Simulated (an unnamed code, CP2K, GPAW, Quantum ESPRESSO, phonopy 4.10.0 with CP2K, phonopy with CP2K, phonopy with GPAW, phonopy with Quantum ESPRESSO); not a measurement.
# CsPt (P-6m2): zone-centre modes from displaced atoms, part 2 of 2

Aim: the zone-centre modes of CsPt (P-6m2) from the forces on displaced atoms, in more than one program.

Quantum ESPRESSO 7.5; DFT LDA, plane waves, GBRV ultrasoft pseudopotentials (first level; the others are named where they enter).

So far, highest optical zone-centre mode (no LO-TO term) (cm⁻¹): step 5 (from forces to phonons, Quantum ESPRESSO LDA (own cell)) 107; step 8 (from forces to phonons, GPAW LDA (own cell)) 108.

The structure was built from a prototype and need not be the compound's stable phase.

### Step 11. Forces on displaced atoms, CP2K GFN1-xTB

Extended tight binding keeps a minimal basis and fitted matrix elements, to save cost against DFT; its parameters were fitted to molecules.

This step: GFN1-xTB tight binding, periodic (CP2K 2026.2).

Input file forces.py:

```python
import os
import numpy as np
from ase.io import read, write
from ase.calculators.cp2k import CP2K
from glob import glob

INP = '''&FORCE_EVAL
 &DFT
  &QS
   METHOD xTB
   EPS_DEFAULT 1E-12
   &XTB
    GFN_TYPE 1
    DO_EWALD T
    CHECK_ATOMIC_CHARGES F
   &END
  &END
  &POISSON
   &EWALD
    EWALD_TYPE SPME
    ALPHA 1.0
    GMAX 75
   &END
  &END
  &KPOINTS
   SCHEME MONKHORST-PACK 15 15 8
   GAMMA_CENTERED T
  &END
  &SCF
   EPS_SCF 1E-6
   SCF_GUESS ATOMIC
   ADDED_MOS 8
   &DIAGONALIZATION
   &END
   &MIXING
    METHOD BROYDEN_MIXING
    ALPHA 0.2
    NBUFFER 10
   &END
   &SMEAR
    METHOD FERMI_DIRAC
    ELECTRONIC_TEMPERATURE 1160
   &END
  &END
 &END
&END'''

def calculator(label):
    return CP2K(command='mpirun -n 4 cp2k.psmp -s', label=label, xc=None, basis_set=None, basis_set_file=None, potential_file=None,
                pseudo_potential=None, cutoff=None, max_scf=200, poisson_solver=None, stress_tensor=False, print_level='MEDIUM', inp=INP)

forces = []
for name in sorted(glob('POSCAR-*')):
    atoms = read(name, format='vasp')
    atoms.calc = calculator(name.replace('POSCAR', 'disp'))
    forces.append(atoms.get_forces())
    print(name, 'energy', round(atoms.get_potential_energy(), 6), 'eV  largest force', round(float(abs(forces[-1]).max()), 5), 'eV/A', flush=True)
    atoms.calc.close()
np.save('forces.npy', np.array(forces))
```

Input file POSCAR:

```
Cs Pt
 1.0000000000000000
     3.2258537270823329    0.0000000000000000    0.0000000000000000
    -1.6129268885411663    2.7936712621122566    0.0000000000000000
     0.0000000000000000    0.0000000000000000    5.4274759000000001
 Cs  Pt 
   1   1
Direct
  0.0000000000000000  0.0000000000000000  0.5000000000000000
  0.6666666666666667  0.3333333333333333  0.0000000000000000
```

Input file displace.py:

```python
import phonopy
from phonopy.interface.calculator import read_crystal_structure, write_supercells_with_displacements

cell, info = read_crystal_structure('POSCAR', interface_mode='vasp')
ph = phonopy.Phonopy(cell, supercell_matrix=[1, 1, 1], primitive_matrix='P')
ph.generate_displacements(distance=0.03)
write_supercells_with_displacements('vasp', ph.supercell, ph.supercells_with_displacements)
ph.save('phonopy_disp.yaml')
print(len(ph.supercells_with_displacements), 'displaced supercells of', len(ph.supercell), 'atoms')
```

Started as:

```sh
$ python displace.py
$ python forces.py
```

The largest force component is 0.11 eV/Å.

### Step 12. Force constants by phonopy, CP2K GFN1-xTB

Input file phonons.py:

```python
import numpy as np
import phonopy

ph = phonopy.load('phonopy_disp.yaml', produce_fc=False, is_nac=False)
f = np.load('forces.npy')
ph.forces = f - f.mean(axis=1, keepdims=True)
ph.produce_force_constants()
ph.symmetrize_force_constants()
ph.run_qpoints([[0, 0, 0]])
print('THz', np.round(ph.qpoints.frequencies[0], 3))
ph.set_irreps([0, 0, 0], degeneracy_tolerance=0.05)
ph.show_irreps()
```

Started as:

```sh
$ python phonons.py
```

Numbers from this step:

```
highest optical zone-centre mode (no LO-TO term) : 120.0 cm⁻¹
lowest optical zone-centre mode                  : 10.96 cm⁻¹
```

No LO-TO term; unit eigenvectors of the mass-weighted matrix. Modes at Γ, with each element's share of the kinetic energy:

| mode | frequency (cm⁻¹) | Cs % | Pt % |
| --- | --- | --- | --- |
| 1 | 0.0 | 41 | 59 |
| 2 | 0.0 | 41 | 59 |
| 3 | 0.0 | 41 | 59 |
| 4 | 11.0 | 59 | 41 |
| 5 | 11.0 | 59 | 41 |
| 6 | 120.0 | 59 | 41 |

Displacements in mode 6 (120.0 cm⁻¹), the largest set to 1:
```
Cs1  0.00  0.00  1.00
Pt2  0.00  0.00 -0.68
```

The highest optical mode goes from 107 cm⁻¹ in the first level to 120 cm⁻¹ in the same cell, which was relaxed with LDA and not with GFN1-xTB.

### Step 13. Side by side: Quantum ESPRESSO LDA GBRV ultrasoft 40 (own cell) and CP2K GFN1-xTB

Modes are paired by rank here, not by symmetry.

Numbers from this step:

```
root-mean-square difference : 10.93 cm⁻¹
largest difference          : 12.59 cm⁻¹
```

Mode numbers are those of the first run; the acoustic modes at Γ are left out. Frequencies side by side, by row:

```
q (reciprocal lattice)  mode  Quantum ESPRESSO LDA GBRV ultrasoft 40 (own cell) (cm⁻¹)  CP2K GFN1-xTB (cm⁻¹)
                 0 0 0     4                                                     20.96                 10.96
                 0 0 0     5                                                     20.96                 10.96
                 0 0 0     6                                                     107.4                   120
```

The largest difference on the solved modes is 12.6 cm⁻¹, 12 % of the first level's highest frequency, between 107 and 120 cm⁻¹ as paired by rank.

### Step 14. The ladder

Results are set side by side.

Optical modes at the zone centre, no LO-TO term. Levels:

| level | volume (Å³/atom) | highest (cm⁻¹) | median (cm⁻¹) | lowest optical (cm⁻¹) | imaginary modes |
| --- | --- | --- | --- | --- | --- |
| Quantum ESPRESSO LDA GBRV ultrasoft 40 (own cell) | 24.46 | 107.4 | 21 | 21 | 0 |
| GPAW LDA 500 (own cell) | 25.07 | 107.8 | 25.3 | 25.3 | 0 |
| CP2K GFN1-xTB | 24.46 | 120 | 11 | 11 | 0 |

The highest mode spans 107.4 to 120.0 cm⁻¹ over the rows.

### Step 15. Outcome

```
space group after relaxation                                                       : P-6m2
highest and lowest optical mode, Quantum ESPRESSO LDA GBRV ultrasoft 40 (own cell) : 107 and 21 cm⁻¹
highest and lowest optical mode, GPAW LDA 500 (own cell)                           : 108 and 25 cm⁻¹
highest and lowest optical mode, CP2K GFN1-xTB                                     : 120 and 11 cm⁻¹
highest optical zone-centre mode (no LO-TO term) (first level)                     : 107.4 cm⁻¹
```

What this shows: With Quantum ESPRESSO LDA the optical modes of CsPt at the zone centre run from 21 to 107 cm⁻¹, so it is stable at Γ. In the first level's cell, CP2K GFN1-xTB misses Quantum ESPRESSO LDA GBRV ultrasoft 40 by 10 % of its highest frequency (root mean square). Each in its own relaxed cell, GPAW LDA 500 misses Quantum ESPRESSO LDA GBRV ultrasoft 40 by 3.3 % of its highest frequency (root mean square). GPAW LDA 500 (own cell) and CP2K GFN1-xTB stand 13 % apart by the same measure. The levels ran on unlike k meshes (12×12×8 and 15×15×8), which enters the differences in a metal. Where modes are paired by rank, a crossing of modes can hide larger changes than these shares show. No phonons were obtained from GPAW LDA dzp. No row of the table has an imaginary mode at the zone centre; other wavevectors were not solved. Fitted and semiempirical models are trusted only near the systems that they were fitted to. These are harmonic frequencies at zero temperature: anharmonic shifts and linewidths and thermal expansion are left out. Spin-orbit coupling is left out, which can matter for the heavy elements here. In a metal the frequencies hang on the k mesh and the smearing, most of all near Kohn anomalies. The runs are without spin polarisation, although the cell has an odd electron count or an open d or f shell, so a magnetic state was not tested. The unnamed code's run uses PAW files made for PBE under another functional. The structure is a hypothetical one, built on a prototype. The electrons are smeared by 0.0999611 and 0.1 eV in the forces, which acts like an electron temperature; in a metal or semimetal, modes can move by several per cent with it and with the k mesh.

[Host names and launcher messages were left out of these logs when they were recorded.]

[Logs are printed without paths, hosts, clocks, repeated set-up lines and the standing remarks that a program may print on its own settings, such as how far it seeks lower states.]

[Hosts, paths, dates, database ids (printed as entryN), source tags and the programs' standing remarks are cut or masked in the printed files.]
